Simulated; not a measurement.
**Simulated STM of Pd(100)-c(2x2)-P, top site**

Wanted: filled- and empty-state images of Pd(100)-c(2x2)-P, top site.

Main program and level: unnamed code; plane-wave DFT, PBE, built-in PAW, in the first sound run; inputs show where later runs differ.

This is a report of a sequence of runs, with most program output left out.

**1. Starting point**

The cell holds 9 atoms: 8 Pd and 1 P. Its edges and angles: a = 3.890 Å, b = 3.890 Å, c = 25.344 Å, α = 90.0°, β = 90.0°, γ = 90.0°. Vacuum lies along c.

**2. Relaxation**

The structure is relaxed first, because levels and dipoles at a surface follow the positions of the outer atoms.

Input file input.yaml:

```yaml
crystal:
  lattice:
    - [3.89, 0.0, 0.0]
    - [0.0, 3.89, 0.0]
    - [0.0, 0.0, 25.3437176007]
  atoms:
    - { symbol: Pd, position: [0.0, 0.5, 0.3353888381] }
    - { symbol: Pd, position: [0.5, 0.0, 0.3353888381] }
    - { symbol: Pd, position: [0.0, 0.0, 0.4121336958] }
    - { symbol: Pd, position: [0.5, 0.5, 0.4121336958] }
    - { symbol: Pd, position: [0.0, 0.5, 0.4888785535] }
    - { symbol: Pd, position: [0.5, 0.0, 0.4888785535] }
    - { symbol: Pd, position: [0.0, 0.0, 0.5656234111] }
    - { symbol: Pd, position: [0.5, 0.5, 0.5656234111] }
    - { symbol: P, position: [0.0, 0.0, 0.6646111619] }
kpoints:
  mp_grid: { grid: [7, 7, 1] }
hamiltonian:
  xc: pbe
scf:
  occupations: { method: fermi_dirac, width: 0.1 }
  convergence: { dr2_threshold: 1.0e-08 }
efield:
  axis: 3
  dipole_correction: true
  ramp_position: 0.97
  ramp_width: 0.06
relax:
  f_tol: 0.015
  max_steps: 90
  constraints: [{ sites: [0, 1, 2, 3] }]
output:
  write_potential: true
  write_density: true
  volumetric_format: npy
```

Run with:

```sh
dft run input.yaml --threads 4 --pin off --max-ram 6144MiB --backend cpu --events-out ev --progress --plain --runs-dir out
```

It took 90 s on 4 threads of Arm Neoverse V1, shared host; peak memory 1.1 GiB; 5.9 min of CPU time.

The steps of the relaxation:

```csv
step,energy less that of the first step (eV),largest force component (eV/Å)
1,0.0000,2.7275
2,-0.7912,1.6543
3,-0.9007,2.4361
4,-1.1122,0.4860
5,-1.2280,0.3991
6,-1.2914,0.2475
7,-1.3323,0.1424
8,-1.3433,0.0880
9,-1.3444,0.0110
```

Forces are held to the 8 operations that the run works with; a distortion that breaks them can't arise in this run.

The atoms that moved most (Å):

| atom | dx | dy | dz | length |
| --- | --- | --- | --- | --- |
| Pd8 | 0.000 | 0.000 | 1.188 | 1.188 |
| P9 | 0.000 | 0.000 | -0.417 | 0.417 |
| Pd6 | 0.000 | 0.000 | 0.070 | 0.070 |
| Pd5 | 0.000 | 0.000 | 0.070 | 0.070 |
| Pd7 | 0.000 | 0.000 | -0.034 | 0.034 |

The relaxed structure:

```cif
data_structure
_symmetry_space_group_name_H-M 'P 1'
_symmetry_Int_Tables_number 1
_cell_length_a 3.8900
_cell_length_b 3.8900
_cell_length_c 25.3437
_cell_angle_alpha 90.000
_cell_angle_beta 90.000
_cell_angle_gamma 90.000
_cell_volume 383.50
loop_
_atom_site_label
_atom_site_type_symbol
_atom_site_fract_x
_atom_site_fract_y
_atom_site_fract_z
_atom_site_occupancy
Pd1 Pd 0.00000 0.50000 0.33539 1
Pd2 Pd 0.50000 0.00000 0.33539 1
Pd3 Pd 0.00000 0.00000 0.41213 1
Pd4 Pd 0.50000 0.50000 0.41213 1
Pd5 Pd 0.00000 0.50000 0.49164 1
Pd6 Pd 0.50000 0.00000 0.49164 1
Pd7 Pd 0.00000 0.00000 0.56429 1
Pd8 Pd 0.50000 0.50000 0.61249 1
P9 P 0.00000 0.00000 0.64816 1
```

Numbers from this step:

| Property | Result |
| --- | --- |
| energy at zero smearing | -56535.5905 eV |
| work function, upper face | 5.195 eV |
| work function, lower face | 5.092 eV |
| dipole along the normal | -0.008593 e·Å |
| step between the vacuum levels | 0.1028 eV |

The relaxation took 9 steps and lowered the energy by 1.3 eV; the largest force on the free atoms ends at 0.011 eV/Å.

The work function of the upper face is 5.19 eV.

**3. Band densities for the images**

This step: plane-wave DFT, PBE, built-in PAW; Tersoff-Hamann images.

In the Tersoff-Hamann model the current follows the density of the states between the Fermi level and the bias, at the tip's place. That density is a faint tail, so the mesh is dense, empty bands are added and converged tightly, and narrow windows give the spectrum.

Input file input.yaml:

```yaml
crystal:
  lattice:
    - [3.89, 0.0, 0.0]
    - [0.0, 3.89, 0.0]
    - [0.0, 0.0, 25.3437176007]
  atoms:
    - { symbol: Pd, position: [0.0, 0.5, 0.3353888381] }
    - { symbol: Pd, position: [0.5, 0.0, 0.3353888381] }
    - { symbol: Pd, position: [0.0, 0.0, 0.4121336958] }
    - { symbol: Pd, position: [0.5, 0.5, 0.4121336958] }
    - { symbol: Pd, position: [0.0, 0.5, 0.4916361552] }
    - { symbol: Pd, position: [0.5, 0.0, 0.4916361552] }
    - { symbol: Pd, position: [0.0, 0.0, 0.5642947782] }
    - { symbol: Pd, position: [0.5, 0.5, 0.6124924033] }
    - { symbol: P, position: [0.0, 0.0, 0.6481572827] }
kpoints:
  mp_grid: { grid: [16, 16, 1] }
hamiltonian:
  xc: pbe
scf:
  occupations: { method: fermi_dirac, width: 0.05 }
  convergence: { dr2_threshold: 1.0e-09 }
  n_extra_bands: 20
efield:
  axis: 3
  dipole_correction: true
  ramp_position: 0.97
  ramp_width: 0.06
output:
  band_densities:
    - { e_range: [-0.3, 0] }
    - { e_range: [-1.0, 0] }
    - { e_range: [-2.0, 0] }
    - { e_range: [0, 0.3] }
    - { e_range: [0, 1.0] }
    - { e_range: [0, 2.0] }
    - { e_range: [-2.0, -1.8] }
    - { e_range: [-1.8, -1.6] }
    - { e_range: [-1.6, -1.4] }
    - { e_range: [-1.4, -1.2] }
    - { e_range: [-1.2, -1.0] }
    - { e_range: [-1.0, -0.8] }
    - { e_range: [-0.8, -0.6] }
    - { e_range: [-0.6, -0.4] }
    - { e_range: [-0.4, -0.2] }
    - { e_range: [-0.2, 0.0] }
    - { e_range: [0.0, 0.2] }
    - { e_range: [0.2, 0.4] }
    - { e_range: [0.4, 0.6] }
    - { e_range: [0.6, 0.8] }
    - { e_range: [0.8, 1.0] }
    - { e_range: [1.0, 1.2] }
    - { e_range: [1.2, 1.4] }
    - { e_range: [1.4, 1.6] }
    - { e_range: [1.6, 1.8] }
    - { e_range: [1.8, 2.0] }
  band_residual_tolerance: 0.0001
  dos: { projected: true, e_range: [-5, 4] }
  write_potential: true
  write_density: true
  volumetric_format: npy
```

Run time: 77 s. Hardware: 4 threads; peak memory 2.1 GiB; 5 min of CPU time.

Numbers from this step:

```yaml
energy_at_zero_smearing: -56535.5760 eV
work_function_upper_face: 5.190 eV
work_function_lower_face: 5.116 eV
dipole_along_the_normal: -0.006182 e·Å
decay_constant_at_minus_0p3_v: 1.329 Å⁻¹
decay_constant_at_minus_1_v: 1.348 Å⁻¹
decay_constant_at_minus_2_v: 1.386 Å⁻¹
decay_constant_at_plus_0p3_v: 1.267 Å⁻¹
decay_constant_at_plus_1_v: 1.239 Å⁻¹
decay_constant_at_plus_2_v: 1.153 Å⁻¹
step_between_the_vacuum_levels: 0.07393 eV
```

Tip height over the top atom over a1 and a2. Constant current at the density 9.804e-06 e/Å^3, sample bias +0.3 V.

Values in Å, 12 rows by 16 columns, each cell a mean:
```
3.63 3.63 3.61 3.58 3.55 3.52 3.48 3.46 3.46 3.47 3.50 3.53 3.56 3.60 3.62 3.63
3.61 3.60 3.59 3.56 3.53 3.50 3.47 3.45 3.44 3.45 3.48 3.51 3.54 3.57 3.60 3.61
3.57 3.57 3.55 3.53 3.50 3.47 3.45 3.43 3.42 3.43 3.46 3.48 3.51 3.54 3.56 3.57
3.53 3.52 3.51 3.49 3.47 3.44 3.42 3.41 3.40 3.41 3.43 3.45 3.48 3.50 3.52 3.53
3.48 3.48 3.47 3.45 3.43 3.41 3.40 3.39 3.38 3.39 3.40 3.42 3.44 3.46 3.47 3.48
3.46 3.46 3.45 3.43 3.42 3.40 3.39 3.38 3.38 3.38 3.39 3.41 3.42 3.44 3.45 3.46
3.47 3.46 3.45 3.44 3.42 3.40 3.39 3.38 3.38 3.38 3.40 3.41 3.43 3.44 3.46 3.47
3.50 3.50 3.48 3.47 3.45 3.42 3.41 3.39 3.39 3.40 3.41 3.43 3.45 3.47 3.49 3.50
3.55 3.54 3.53 3.51 3.48 3.46 3.43 3.42 3.41 3.42 3.44 3.47 3.49 3.52 3.54 3.55
3.59 3.59 3.57 3.55 3.52 3.49 3.46 3.44 3.43 3.44 3.47 3.50 3.53 3.56 3.58 3.59
3.62 3.62 3.60 3.57 3.54 3.51 3.48 3.45 3.45 3.46 3.49 3.52 3.55 3.59 3.61 3.62
3.64 3.63 3.61 3.59 3.55 3.52 3.48 3.46 3.46 3.47 3.50 3.53 3.57 3.60 3.62 3.63
```
Columns: a1 from 0 to 0.963; rows upwards: a2 from 0 to 0.963.

Tip height over the top atom over a1 and a2. Constant current at the density 8.953e-06 e/Å^3, sample bias -0.3 V.

Ten even steps from '0' (3.26 Å) to '9' (3.72 Å):
```
999988776544333344567788999
999988766543333334566788999
999888765543322334556788899
988887765443222234456778888
888877655433222233455677888
777776554332211223345567777
776665544322111122344556667
666555443221111112234455566
555544332211100111223344555
444443322110000001122334444
443333221100000000112233334
333322211100000000111222333
333222111000000000011122233
333222111000000000011122233
333322211100000000111222333
443333221100000000112233334
444443322110000001122334444
555544332211100111223344555
666555443221111112234455566
776665544322111122344556667
777776554332211223345567777
888877655433222233455677888
988887765443222234456778888
999888765543322334556788899
999988766543333334566788999
999988776544333344567788999
999998776544333344567789999
```
Columns: a1 from 0 to 0.963; rows upwards: a2 from 0 to 0.963.

Tip height over the top atom over a1 and a2. Constant current at the density 1.792e-05 e/Å^3, sample bias -1 V.

Ten even steps from '_' (3.28 Å) to '@' (3.72 Å):
```
@@@@@@@@%%%%####**++==----::::----==++**####%%%%@@@@@@
@@@@@@@@%%%%##****++==----::::----==++****##%%%%@@@@@@
@@@@@@%%%%####**++====--::::::::--====++**####%%%%@@@@
@@%%%%%%%%##****++==----::::::::----==++****##%%%%%%%%
%%%%%%######**++====--::::::::::::--====++**######%%%%
########****++++==----::::....::::----==++++****######
####******++++==----::::........::::----==++++******##
******++++====----::::............::::----====++++****
++++++======----::::....________....::::----======++++
========------::::....____________....::::------======
----------::::::....________________....::::::--------
------::::::::....____________________....::::::::----
--::::::::::......____________________......::::::::::
--::::::::::......____________________......::::::::::
------::::::::....____________________....::::::::----
----------::::::....________________....::::::--------
========------::::....____________....::::------======
++++++======----::::....________....::::----======++++
******++++====----::::............::::----====++++****
####******++++==----::::........::::----==++++******##
########****++++==----::::....::::----==++++****######
%%%%%%######**++====--::::::::::::--====++**######%%%%
@@%%%%%%%%##****++==----::::::::----==++****##%%%%%%%%
@@@@@@%%%%####**++====--::::::::--====++**####%%%%@@@@
@@@@@@@@%%%%##****++==----::::----==++****##%%%%@@@@@@
@@@@@@@@%%%%####**++==----::::----==++**####%%%%@@@@@@
@@@@@@@@@@%%####**++==------------==++**####%%@@@@@@@@
```
Columns: a1 from 0 to 0.963; rows upwards: a2 from 0 to 0.963.

Tip height over the top atom over a1 and a2. Constant current at the density 2.854e-05 e/Å^3, sample bias -2 V.

Ten even steps from '0' (3.37 Å) to '9' (3.69 Å):
```
999988765432111123456788999
999987765432111123456778999
999887654322111122345678899
888876654321111112345667888
887766544321100112344566778
777665543221100112234556677
666554432211000011223445566
555444322110000001122344455
444333221100000000112233344
333222211000000000011222233
222211110000000000001111222
111111100000000000000111111
111110000000000000000001111
111110000000000000000001111
111111100000000000000111111
222211110000000000001111222
333222211000000000011222233
444333221100000000112233344
555444322110000001122344455
666554432211000011223445566
777665543221100112234556677
887766544321100112344566778
888876654321111112345667888
999887654322111122345678899
999987765432111123456778999
999988765432111123456788999
999988765432111123456788999
```
Columns: a1 from 0 to 0.963; rows upwards: a2 from 0 to 0.963.

Density over a1 and a2. Constant height 3.5 Å over the top atom, sample bias -0.3 V.

Values in units of 1e-5 e/Å³, 12 rows by 16 columns, each cell a mean:
```
1.7 1.6 1.5 1.3 1.1 1.0 0.8 0.7 0.7 0.8 0.9 1.0 1.2 1.4 1.5 1.6
1.5 1.4 1.3 1.2 1.0 0.9 0.8 0.7 0.7 0.7 0.8 0.9 1.1 1.3 1.4 1.5
1.3 1.2 1.1 1.0 0.9 0.8 0.7 0.6 0.6 0.7 0.7 0.8 0.9 1.1 1.2 1.2
1.0 1.0 0.9 0.8 0.8 0.7 0.6 0.6 0.6 0.6 0.6 0.7 0.8 0.9 1.0 1.0
0.8 0.8 0.8 0.7 0.6 0.6 0.6 0.5 0.5 0.5 0.6 0.6 0.7 0.7 0.8 0.8
0.7 0.7 0.7 0.6 0.6 0.6 0.5 0.5 0.5 0.5 0.5 0.6 0.6 0.7 0.7 0.7
0.8 0.7 0.7 0.7 0.6 0.6 0.5 0.5 0.5 0.5 0.5 0.6 0.6 0.7 0.7 0.8
0.9 0.9 0.8 0.8 0.7 0.6 0.6 0.5 0.5 0.6 0.6 0.7 0.7 0.8 0.8 0.9
1.1 1.1 1.0 0.9 0.8 0.7 0.6 0.6 0.6 0.6 0.7 0.8 0.9 1.0 1.0 1.1
1.4 1.3 1.2 1.1 1.0 0.8 0.7 0.7 0.7 0.7 0.8 0.9 1.0 1.2 1.3 1.3
1.6 1.5 1.4 1.2 1.1 0.9 0.8 0.7 0.7 0.7 0.8 1.0 1.1 1.3 1.5 1.6
1.7 1.6 1.5 1.3 1.1 1.0 0.8 0.7 0.7 0.8 0.9 1.0 1.2 1.4 1.6 1.7
```
Columns: a1 from 0 to 0.963; rows upwards: a2 from 0 to 0.963.

Table of local density of states 4 A over the top atom by energy, zero at the Fermi level; values in e/(Å³ eV):

```csv
energy (eV),mean over the cell,over P (atom 9)
-1.90,1.8e-6,2.7e-6
-1.70,3.0e-6,4.7e-6
-1.50,2.0e-6,3.2e-6
-1.30,2.9e-6,2.9e-6
-1.10,2.7e-6,3.4e-6
-0.90,2.4e-6,4.7e-6
-0.70,5.1e-6,8.4e-6
-0.50,2.5e-6,4.3e-6
-0.30,4.9e-6,7.0e-6
-0.10,8.3e-6,1.5e-5
0.10,1.2e-5,1.7e-5
0.30,1.3e-5,1.7e-5
0.50,9.6e-6,1.4e-5
0.70,3.5e-6,5.7e-6
0.90,9.9e-6,1.1e-5
1.10,2.5e-5,3.5e-5
1.30,2.7e-5,4.7e-5
1.50,2.8e-5,4.2e-5
1.70,1.5e-5,2.2e-5
1.90,1.3e-5,2.2e-5
```

States from -1 to 0 eV. Table of planar mean of the window's density by height over the top atom:

| height over the top atom (Å) | planar mean of the window's density (e/Å³) |
| --- | --- |
| 1.50 | 0.00363 |
| 1.75 | 0.00190 |
| 2.00 | 9.9e-4 |
| 2.25 | 5.1e-4 |
| 2.50 | 2.6e-4 |
| 2.75 | 1.3e-4 |
| 3.00 | 6.9e-5 |
| 3.25 | 3.5e-5 |
| 3.50 | 1.8e-5 |
| 3.75 | 9.1e-6 |
| 4.00 | 4.7e-6 |
| 4.25 | 2.4e-6 |
| 4.50 | 1.2e-6 |
| 4.75 | 6.2e-7 |
| 5.00 | 3.1e-7 |
| 5.25 | 1.6e-7 |
| 5.50 | 8.2e-8 |
| 5.75 | 4.2e-8 |
| 6.00 | 2.2e-8 |
| 6.25 | 1.1e-8 |
| 6.50 | 5.8e-9 |
| 6.75 | 3.0e-9 |
| 7.00 | 1.5e-9 |

Projected DOS per atom over height of the atomic layer and energy from the Fermi level. Layers: Pd2 Pd2 Pd2 Pd Pd P from below.

Ten even steps from '_' (0.01 states/eV) to '@' (6.50 states/eV), each cell a mean:
```
____________
____________
____________
____________
____________
__________..
__________..
__________..
__________..
::::::..__..
::--::______
==--::..::..
--::--::@@..
==::::::##__
--::::::++__
------::::..
::::----::..
::::::--....
::::::--____
::==::==__..
..----==__..
__....::____
```
Columns: height of the atomic layer (Å) from 8.5 to 16.4 (not evenly spaced); rows upwards: energy from the Fermi level (eV) from -4.97 to 3.92.

Band density in the ca plane at fractional y = 0.000, with atoms of Pd and P within 0.2 Å of it.

Ten steps, logarithmic in the rise over the least value, from '0' (0.00 Å⁻³) to '9' (0.54 Å⁻³), each cell a mean:
```
00002699963000025776222234321000000000000000
22211477752111114664222333210000000000000000
45542133322344421232112222100000000000000000
78885101014777741011111111000000000000000000
79996200025899852000000100000000000000000000
79986200025899852000001110000000000000000000
67764112113566531121111111100000000000000000
33321355531222212443212233210000000000000000
11102689862000125775222234320000000000000000
00002699963000025776122134421000000000000000
```
Columns run along c (16.0 Å, from fractional 0.31 to 0.95 of the cell), rows up along a (3.9 Å). Atoms in or near the plane, at fractional coordinates: Pd at (0.34, 0.50), Pd at (0.41, 0.00), Pd at (0.49, 0.50), Pd at (0.56, 0.00), P at (0.65, 0.00).

Band density in the ca plane at fractional y = 0.000, with atoms of Pd and P within 0.2 Å of it.

Values in Å⁻³, 6 rows by 16 columns, each cell a mean:
```
0.0 0.1 0.8 0.3 0.0 0.0 0.4 0.1 0.0 0.1 0.0 0.0 0.0 0.0 0.0 0.0
0.3 0.1 0.1 0.1 0.2 0.1 0.1 0.0 0.0 0.0 0.0 0.0 0.0 0.0 0.0 0.0
1.1 0.7 0.0 0.1 0.8 0.3 0.0 0.0 0.0 0.0 0.0 0.0 0.0 0.0 0.0 0.0
0.9 0.5 0.0 0.0 0.7 0.3 0.0 0.0 0.0 0.0 0.0 0.0 0.0 0.0 0.0 0.0
0.1 0.1 0.2 0.1 0.1 0.0 0.1 0.0 0.0 0.0 0.0 0.0 0.0 0.0 0.0 0.0
0.0 0.1 1.0 0.4 0.0 0.0 0.4 0.1 0.0 0.1 0.0 0.0 0.0 0.0 0.0 0.0
```
Columns run along c (16.0 Å, from fractional 0.31 to 0.95 of the cell), rows up along a (3.9 Å). Atoms in or near the plane, at fractional coordinates: Pd at (0.34, 0.50), Pd at (0.41, 0.00), Pd at (0.49, 0.50), Pd at (0.56, 0.00), P at (0.65, 0.00).

Band density in the ca plane at fractional y = 0.000, with atoms of Pd and P within 0.2 Å of it.

Ten steps, logarithmic in the rise over the least value, from '0' (0.0 Å⁻³) to '9' (3.1 Å⁻³), each cell a mean:
```
11113689863111125886322234310000000000000000
23222467642222224664222333210000000000000000
46653234322455422332112222100000000000000000
78985211124688642111111111000000000000000000
89997310125899852100001100000000000000000000
89996310125798752100011110000000000000000000
67764222223577532221111111100000000000000000
34432356532244323553212232110000000000000000
22112578753111125775222233210000000000000000
11113799974100125785222024310000000000000000
```
Columns run along c (16.0 Å, from fractional 0.31 to 0.95 of the cell), rows up along a (3.9 Å). Atoms in or near the plane, at fractional coordinates: Pd at (0.34, 0.50), Pd at (0.41, 0.00), Pd at (0.49, 0.50), Pd at (0.56, 0.00), P at (0.65, 0.00).

By hand: a state at energy E under a flat barrier decays with κ = 0.512 √(barrier in eV) Å⁻¹. For the window at +0.3 V the mean barrier is 5.19 − (+0.15) = 5.04 eV, so κ = 1.15 Å⁻¹ for states at the zone centre; the fit gives 1.27 Å⁻¹. It is larger, as for states with momentum along the surface, which decay faster.

Over the biases and setpoints the corrugation runs from 0.27 to 0.48 Å.

**4. A changed input**

A run with a changed input: it repeats the earlier run that gave the images with kpoints.mp_grid.grid from [16, 16, 1] to [4, 4, 1]; its output block differs too.

input.yaml, the sections that differ from step 3:

```yaml
kpoints:
  mp_grid: { grid: [4, 4, 1] }
output:
  band_densities: [{ e_range: [-1.0, 0] }, { e_range: [0, 1.0] }]
  write_potential: true
  write_density: true
  volumetric_format: npy
# crystal, hamiltonian, scf, efield: as in step 3
```

The job ended after 9.1 s (4 threads; peak memory 0.94 GiB).

| quantity | this run | earlier run | difference |
| --- | --- | --- | --- |
| work function, upper face (eV) | 5.225 | 5.190 | 0.035 |
| work function, lower face (eV) | 5.071 | 5.116 | -0.045 |
| dipole along the normal (e·Å) | -0.01286 | -0.006182 | -0.0067 |
| decay constant at -1 V (Å⁻¹) | 1.331 | 1.348 | -0.017 |
| corrugation at -1 V, setpoint from 3.5 Å (Å) | 0.1258 | 0.4373 | -0.31 |
| decay constant at +1 V (Å⁻¹) | 1.212 | 1.239 | -0.026 |
| corrugation at +1 V, setpoint from 3.5 Å (Å) | 0.3701 | 0.2841 | 0.086 |

What moves beyond 0.01 in its unit (for the dipole 0.5 % and 5e-5 e·Å, for corrugations under 0.1 Å a tenth of their size): dipole along the normal (-0.00667 e·Å), corrugation at -1 V, setpoint from 3.5 Å (-0.311 Å), corrugation at +1 V, setpoint from 3.5 Å (+0.0859 Å), work function, lower face (-0.0448 eV) and work function, upper face (+0.035 eV), among others.

The change shows in the results, which are not taken further.

[end of part 1 of 2]

[Logs are printed without paths, hosts, clocks, repeated set-up lines and the standing remarks that a program may print on its own settings, such as how far it seeks lower states.]

[Hosts, paths, dates, database ids (printed as entryN), source tags and the programs' standing remarks are cut or masked in the printed files.]
